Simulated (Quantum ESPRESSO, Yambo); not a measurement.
# InS (GaSe-type monolayer): G0W0 with Yambo, start to end, part 2 of 3

Aim: the G0W0 gap of InS (GaSe-type monolayer) on PBE, step by step.

Quantum ESPRESSO 7.5 and Yambo 5.3.0; PBE and many-body steps on it, plane waves. Known limits of the many-body steps: not at the basis limit; no spin-orbit coupling.

So far. Step 2 (Ground state): The gap is indirect, with the least direct gap 0.08 eV higher. Step 3 (Bands along the symmetry lines): The gap is 1.650 eV, +0.002 eV from the run before at this level.

## (4) Empty states on the mesh, 6×6×1 mesh, 164 bands

Level of this step: DFT, PBE, plane waves, norm-conserving pseudopotentials (Quantum ESPRESSO).

The sums over transitions need many empty states on a uniform mesh; this step solves for them.

Contents of pw.in:

```
&control
  calculation = 'nscf'
  prefix = 'x'
  outdir = 'o'
  pseudo_dir = 'pseudo'
/
&system
  ibrav = 0
  nat = 4
  ntyp = 2
  ecutwfc = 80.0
  nbnd = 164
  force_symmorphic = .true.
/
&electrons
  conv_thr = 1e-9
  electron_maxstep = 80
  diago_full_acc = .true.
  diago_thr_init = 5e-6
/
ATOMIC_SPECIES
  In 114.82 In.upf
  S 32.06 S.upf
CELL_PARAMETERS angstrom
  3.9239530144 -0.0000000001 0.0000000000
  -1.9619765071 3.3982429937 0.0000000000
  0.0000000000 0.0000000000 19.0000000000
ATOMIC_POSITIONS crystal
  In 0.3333333333 0.6666666667 0.5743625207
  In 0.3333333333 0.6666666667 0.4256374793
  S 0.6666666667 0.3333333333 0.6362320858
  S 0.6666666667 0.3333333333 0.3637679142
K_POINTS automatic
  6 6 1 0 0 0
```

Launch:

```sh
$ OMP_NUM_THREADS=1 mpirun -n 4 pw.x -nk 4 -in pw.in > pw.out
```

What it wrote:

```text
[banner, memory and clock lines left out]
Program PWSCF v.7.5 starts

     Atomic positions and unit cell read from directory:
     o/x.save/

     Message from routine setup:
     using ibrav=0 with symmetry is DISCOURAGED, use correct ibrav instead

     G-vector sticks info

     bravais-lattice index     =            0
     lattice parameter (alat)  =       7.4152  a.u.
     unit-cell volume          =    1709.7335 (a.u.)^3
     number of atoms/cell      =            4
     number of atomic types    =            2
     number of electrons       =        54.00
     number of Kohn-Sham states=          164
     kinetic-energy cutoff     =      80.0000  Ry
     charge density cutoff     =     320.0000  Ry
     Exchange-correlation= PBE
                           (   1   4   3   4   0   0   0)

     celldm(1)=   7.415197  celldm(2)=   0.000000  celldm(3)=   0.000000
     celldm(4)=   0.000000  celldm(5)=   0.000000  celldm(6)=   0.000000

     crystal axes: (cart. coord. in units of alat)
               a(1) = (   1.000000  -0.000000   0.000000 )
               a(2) = (  -0.500000   0.866025   0.000000 )
               a(3) = (   0.000000   0.000000   4.842056 )

     reciprocal axes: (cart. coord. in units 2 pi/alat)
               b(1) = (  1.000000  0.577350 -0.000000 )
               b(2) = (  0.000000  1.154701 -0.000000 )
               b(3) = ( -0.000000 -0.000000  0.206524 )
     Pseudo is Norm-conserving + core correction, Zval = 21.0
     Generated using ONCVPSP code by D. R. Hamann
     Using radial grid of 1964 points,  6 beta functions with:
     Pseudo is Norm-conserving + core correction, Zval =  6.0
     Generated using ONCVPSP code by D. R. Hamann
     Using radial grid of 1146 points,  6 beta functions with:
     In               21.00   114.82000     In( 1.00)
     S                 6.00    32.06000     S ( 1.00)

     12 Sym. Ops. (no inversion) found

   Cartesian axes

     site n.     atom                  positions (alat units)
         1        In     tau(   1) = (  -0.0000000   0.5773503   2.7810955  )
         2        In     tau(   2) = (  -0.0000000   0.5773503   2.0609605  )
         3        S      tau(   3) = (   0.5000000   0.2886751   3.0806713  )
         4        S      tau(   4) = (   0.5000000   0.2886751   1.7613846  )

     number of k points=     7
                       cart. coord. in units 2pi/alat
        k(    1) = (   0.0000000   0.0000000   0.0000000), wk =   0.0555556
        k(    2) = (   0.0000000   0.1924501   0.0000000), wk =   0.3333333
        k(    3) = (   0.0000000   0.3849002   0.0000000), wk =   0.3333333
        k(    4) = (  -0.0000000  -0.5773503   0.0000000), wk =   0.1666667
        k(    5) = (   0.1666667   0.2886751   0.0000000), wk =   0.3333333
        k(    6) = (   0.1666667   0.4811252   0.0000000), wk =   0.6666667
        k(    7) = (   0.3333333   0.5773503   0.0000000), wk =   0.1111111

     Dense  grid:   165325 G-vectors     FFT dimensions: (  45,  45, 216)

     The potential is recalculated from file :
     o/x.save/charge-density

     Starting wfcs are   34 randomized atomic wfcs +  130 random wfcs

     Band Structure Calculation

     End of band structure calculation

          k = 0.0000 0.0000 0.0000 ( 20635 PWs)   bands (ev):

  -115.3741-115.3728 -73.8597 -73.8597 -73.8582 -73.8582 -73.8366 -73.8166
   -14.7293 -14.5479 -14.5479 -14.4797 -14.4796 -14.4456 -14.4456 -14.3117
   -14.2784 -14.2784 -13.1269 -12.9518  -5.9490  -3.6323  -1.6007  -1.6007
    -1.5404  -1.5404  -0.8468   0.8850   2.3166   4.6697   4.6697   5.1400
[...]
[... 9 further rows ...]
[...]
39.9754  39.9754  40.0664  40.0665

          k = 0.0000 0.1925 0.0000 ( 20730 PWs)   bands (ev):

  -115.3741-115.3728 -73.8598 -73.8597 -73.8583 -73.8582 -73.8366 -73.8166
[...]
[... 9 further rows ...]
[...]
38.6435  38.6998  38.9073  38.9326

          k = 0.0000 0.3849 0.0000 ( 20626 PWs)   bands (ev):

  -115.3741-115.3728 -73.8600 -73.8598 -73.8585 -73.8582 -73.8366 -73.8165
[...]
18.7820  18.9607  19.1605  19.2204  20.2324  20.4796  20.5188  20.6383
     [... 9 further rows ...]
    36.1691  36.1711  36.1987  36.5615  36.6376  36.7003  36.9945  37.4422
    37.8406  37.9366  37.9951  38.1428

          k =-0.0000-0.5774 0.0000 ( 20684 PWs)   bands (ev):

     [... further k-points ...]

     highest occupied, lowest unoccupied level (ev):    -0.7637    0.8850

     XML data file, pseudopotentials, collected wavefunctions
```

Wall time 97 s (4 MPI ranks of Arm Neoverse V1, shared host); peak memory 1.6 GiB.

This step gave:

```yaml
gap: 1.649 eV
k_of_the_valence_top: 0, 0.1667, 0
k_of_the_conduction_bottom: 0, 0, 0
least_direct_gap: 1.732 eV
k_points_computed: 7
lowest_point_of_the_top_converged_band_above_the_valence_top: 38.35 eV
```

On this mesh the gap is 1.649 eV.

## (5) Conversion and set-up

This step: Yambo 5.3.0; conversion and set-up on PBE, plane waves, norm-conserving pseudopotentials.

The states are converted to the many-body program's format and the q mesh is built.

Launch:

```sh
$ (cd o/x.save; p2y > p2y.log; mv SAVE ../..); yambo > setup.log
```

What it wrote:

```text
 Yambo, version 5.3.0

 [02] CORE Variables Setup
 =========================

  [02.01] Unit cells
  ==================

  Cell kind             :  HCP
  Atoms in the cell     :  In  S
  number of In atoms    :  2
  number of S  atoms    :  2

  List of atomic masses
  Mass of In    :  114.8200
  Mass of S     :  32.06000

  List of atomic coordinates    : [cc]
  In1       : -0.24478E-09   4.2812       20.622      order 1
  In2       : -0.24478E-09   4.2812       15.282      order 2
  S1       :   3.70760   2.14058  22.84378  order 3
  S2       :   3.70760   2.14058  13.06101  order 4

  Alat factors          :   7.41520   6.42175  35.90480 [a.u.]
  Direct lattice volume :   1709.73    [a.u.]
  Direct lattice vectors:  A[ 1 ]  A[ 2 ]  A[ 3 ]
   A[ 1 ]:   1.0000     -0.29427E-10   0.0000      [iru]
    7.4152     -0.18897E-09   0.0000      [cc]
   A[ 2 ]: -0.500000  1.000000  0.000000  [iru]
  -3.707598  6.421749  0.000000  [cc]
   A[ 3 ]:  0.000000  0.000000  1.000000  [iru]
    0.00000   0.00000  35.90480  [cc]

  Recip. lattice volume :  0.145081 [a.u.]
  Recip. lattice vectors:  B[ 1 ]  B[ 2 ]  B[ 3 ]
   B[ 1 ]:  1.000000  0.500000  0.000000  [iku]
   0.847339  0.489211 -0.000000  [cc]
   B[ 2 ]:  0.29427E-10   1.0000       0.0000      [iku]
   0.24935E-10  0.97842      -0.0000      [cc]
   B[ 3 ]:  0.000000  0.000000  1.000000  [iku]
  -0.000000 -0.000000  0.174996  [cc]

  [02.02] Symmetries
  ==================

  Inversion symmetry    : yes
  Spatial inversion     : no
  Inversion index       :  13
  K-space Time-reversal : yes
  Magnetic symmetries   : no
  Time-reversal derived K-space symmetries:  13  24
  Group table correct   : yes
  Symmetries units      :  [cc]

   [S  1]:   1.0000     -0.38926E-26   0.0000      0.19526E-16   1.0000       0.0000       0.0000       0.0000       1.0000
   [S  2]:  -1.0000      0.50969E-10   0.0000      0.58854E-10   1.0000       0.0000       0.0000       0.0000      -1.0000
   [S  3]: -0.500000  0.866025  0.000000 -0.866025 -0.500000  0.000000  0.000000  0.000000  1.000000
[...]
[S  9]: -0.500000 -0.866025  0.000000  0.866025 -0.500000  0.000000  0.000000  0.000000 -1.000000
   [S 10]: -0.500000  0.866025  0.000000 -0.866025 -0.500000  0.000000  0.000000  0.000000 -1.000000
     [... 12 further rows ...]
   [S*23]: -0.500000 -0.866025 -0.000000 -0.866025  0.500000 -0.000000 -0.000000 -0.000000 -1.000000
   [S*24]: -0.500000  0.866025 -0.000000  0.866025  0.500000 -0.000000 -0.000000 -0.000000 -1.000000

  [02.03] Reciprocal space
  ========================

  nG shells         :   7405
  nG charge         :  165325
  nG WFs            :  24799
  nC WFs            :  20730
  G-vecs. in first 80 shells:  [ Number ]
     1    3    5    7    9   11   17   29   41
    43   55   67   69   81   83   95  107  109
   115  127  139  151  153  165  177  189  201
[...]
K/Q-points units:
  rlu = crystal or reduced units; cc = cartesian coordinates; iku = interal k-units

  K [1]          [rlu]:  0.000000  0.000000  0.000000
         WF components:  20635
  K [2]          [rlu]:  0.10135E-26  0.16667       0.0000
         WF components:  20730
  K [3]          [rlu]:  0.20271E-26  0.33333       0.0000
         WF components:  20626
  K [4]          [rlu]: -0.30406E-26 -0.50000       0.0000
         WF components:  20684
  K [5]          [rlu]:  0.166667  0.166667  0.000000
         WF components:  20675
  K [6]          [rlu]:  0.166667  0.333333  0.000000
         WF components:  20632
  K [7]          [rlu]:  0.333333  0.333333  0.000000
         WF components:  20718

  [02.05] Energies & Occupations
  ==============================

  [X] === General ===
  [X] Electronic Temperature                        :  0.000000  0.000000 [eV K]
  [X] Bosonic    Temperature                        :  0.000000  0.000000 [eV K]
  [X] Finite Temperature mode                       : no
  [X] El. density                                   :  0.21314E+24 [cm-3]
  [X] Fermi Level                                   : -0.763718 [eV]

  [X] === Gaps and Widths ===
  [X] Conduction Band Min                           :  1.648686 [eV]
  [X] Valence Band Max                              :  0.000000 [eV]
  [X] Filled Bands                                  :  27
  [X] Empty Bands                                   :   28  164
  [X] Direct Gap                                    :  1.731733 [eV]
  [X] Direct Gap localized at k                     :  1
  [X] Indirect Gap                                  :  1.648686 [eV]
  [X] Indirect Gap between kpts                     :  2  1
  [X] Last valence band width                       :  0.897622 [eV]
  [X] 1st conduction band width                     :  1.448484 [eV]

  E @ K [1]:  [eV]
  -114.6103 -114.6091  -73.0959  -73.0959  -73.0944  -73.0944  -73.0729  -73.0528
[...]
occ @ K [1]
[...]
E @ K [2]:  [eV]
[...]
occ @ K [2]
[...]
E @ K [3]:  [eV]
[...]
occ @ K [3]
[...]
E @ K [4]:  [eV]
[...]
occ @ K [4]
[...]
E @ K [5]:  [eV]
[...]
occ @ K [5]
[...]
E @ K [6]:  [eV]
[...]
occ @ K [6]
[...]
E @ K [7]:  [eV]
[...]
occ @ K [7]
[...]
0.000000  0.000000  0.000000  0.000000  0.000000  0.000000  0.000000  0.000000
   0.000000  0.000000  0.000000  0.000000  0.000000  0.000000  0.000000  0.000000

 [03] Transferred momenta grid and indexing
 ==========================================

 IBZ Q-points                                      :   7
 BZ  Q-points                                      :   36

 K/Q-points units:
 rlu = crystal or reduced units; cc = cartesian coordinates; iku = interal k-units

 Q [1]          [rlu]:  0.000000  0.000000  0.000000
 Q [2]          [rlu]:  0.37578E-17  0.16667       0.0000
 Q [3]          [rlu]:  0.75155E-17  0.33333       0.0000
 Q [4]          [rlu]: -0.11273E-16 -0.50000       0.0000
 Q [5]          [rlu]:  0.166667  0.166667  0.000000
 Q [6]          [rlu]:  0.166667  0.333333  0.000000
 Q [7]          [rlu]:  0.333333  0.333333  0.000000

  [03.01] X indexes
  =================

   [03.01.01] Sigma indexes
   ========================

 [06] Game Over & Game summary
```

(Part 2 of 3 ends here.)

[Paths, hosts, dates, memory and timing lines, banners, echoed tables and standing remarks are left out of the program output.]

[Logs are printed without paths, hosts, clocks, repeated set-up lines and the standing remarks that a program may print on its own settings, such as how far it seeks lower states.]

[Runs of the session that timed out or met a known fault of the program may be left out.]

[Hosts, paths, dates, database ids (printed as entryN), source tags and the programs' standing remarks are cut or masked in the printed files.]
